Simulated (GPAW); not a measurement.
Planning a run of GPAW 26.7.0 on K3RbCl4 (ordered alloy, started on the rocksalt lattice) (Pm-3m). The input:

The structure was built from a prototype and need not be the compound's stable phase.

```python
import json
import numpy as np
from gpaw.mpi import world
from gpaw import GPAW

calc = GPAW('gs.gpw').fixed_density(kpts={'size': (4, 4, 4), 'gamma': True},
    nbands=292,
    convergence={'bands': 251},
    txt='nscf.txt')
calc.write('full.gpw', mode='all')
res = {}
kpts = calc.get_ibz_k_points()
res['kpts'] = kpts
res['eigenvalues'] = [calc.get_eigenvalues(kpt=k) for k in range(len(kpts))]
res['n_electrons'] = calc.get_number_of_electrons()

if world.rank == 0:
    with open('result.json', 'w') as f:
        json.dump(res, f, default=lambda x: x.tolist())
```

```sh
mpirun -n 4 gpaw python run.py
```

The stored states that it reads are on a 4×4×4 mesh. It takes space group Pm-3m (No. 221, cubic). The conventional cell has a = 6.167 Å, b = 6.167 Å, c = 6.167 Å, α = 90.00°, β = 90.00°, γ = 90.00°. Nearest to K lie 6 Cl at 3.08 Å. Cl has 2 Rb at 3.08 Å and 4 K at 3.08 Å nearest. Rb has 6 Cl at 3.08 Å nearest. Nearest to Cl lie 6 K at 3.08 Å. Farther neighbours and most contacts between anions are not listed.

How long will it take on 4 MPI ranks of Arm Neoverse V1, shared host, and how much memory?

It took 2.4 min; on shared hardware allow 71 s to 4.7 min. Peak host memory was 1.1 GiB.

[Paths, hosts, dates, memory and timing lines, banners, echoed tables and standing remarks are left out of the program output.]

[Logs are printed without paths, hosts, clocks, repeated set-up lines and the standing remarks that a program may print on its own settings, such as how far it seeks lower states.]

[Runs of the session that timed out or met a known fault of the program may be left out.]

[Hosts, paths, dates, database ids (printed as entryN), source tags and the programs' standing remarks are cut or masked in the printed files.]
